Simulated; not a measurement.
# honeycomb GaAs bilayer, AB: gap against displacement field D/eps0, fitted and tested on a withheld row

System: honeycomb GaAs bilayer, AB, 2 As and 2 Ga in the cell. Cell as run: a = 4.015, b = 4.015, c = 38.426 Å, angles 90.0, 90.0, 120.0°, 4 atoms. From the study “The honeycomb GaAs bilayer (AB) between two gates”.

Method: plane-wave DFT, PBE-D3(BJ), built-in PAW; response to a displacement field between two gates. The program's warnings: xc potential rough in thin density. Spin-orbit coupling is left out.

The smaller of the gaps on the path and on the k-mesh, counted as 0 under 0.03 eV.

Computed values, one withheld:

| displacement field D/eps0 (V/nm) | gap (eV) |
| --- | --- |
| -1.8095 | ? |
| 0 | 0.8481 |
| 0.90476 | 0.8694 |
| 1.8095 | 0.8908 |
| 2.7143 | 0.9121 |
| 3.619 | 0.9334 |

Q: Fit the rows given and predict the gap at displacement field D/eps0 = -1.8095 V/nm.

**Law.** A field shifts band edges to first order where they sit on different layers and to second order through mixing, so the gap is fitted as a parabola in the field. In symbols, E_g = c0 + c1 D + c2 D², with gap in eV.

**Fit.** Least squares on 5 rows gives c0 = 0.848086, c1 = 0.023607 and c2 = -8.6025e-6.

| displacement field D/eps0 (V/nm) | computed | fit | computed − fit |
| --- | --- | --- | --- |
| 0 | 0.8481 | 0.84809 | 0.00001 |
| 0.90476 | 0.8694 | 0.86944 | -0.00004 |
| 1.8095 | 0.8908 | 0.89077 | 0.00003 |
| 2.7143 | 0.9121 | 0.91210 | 0.00000 |
| 3.619 | 0.9334 | 0.93341 | -0.00001 |

The linear term is 0.0236 eV per V/nm and the quadratic one -8.6e-6 eV per (V/nm)².

**Prediction.** At displacement field D/eps0 = -1.8095 V/nm the law predicts 0.80534 eV. The computed value is 0.8059 eV, 0.00056 above the prediction (0.1 % of it). The row lies beyond the fitted rows, so this is an extrapolation. The miss is 26 times the rms residual of the fit, 0.00002.

Measured cost of this study's runs, whether or not they are used above (PBE-D3(BJ), GaAs, 4 atoms, k-mesh 42×42×1, cutoff 420 eV), all on 4 threads of Arm Neoverse V1, shared host:

| run | runs | wall time |
| --- | --- | --- |
| SCF, bands and DOS | 3 | 2.2 to 2.4 min each |
| SCF and bands | 3 | 2.2 to 2.5 min each |

[Hosts, paths, dates, database ids (printed as entryN), source tags and the programs' standing remarks are cut or masked in the printed files.]

[Maps of the electrostatic potential energy from the program leave out the sawtooth potential of an applied field or a dipole correction, so their vacuum need not be flat; planar profiles and work functions include it.]
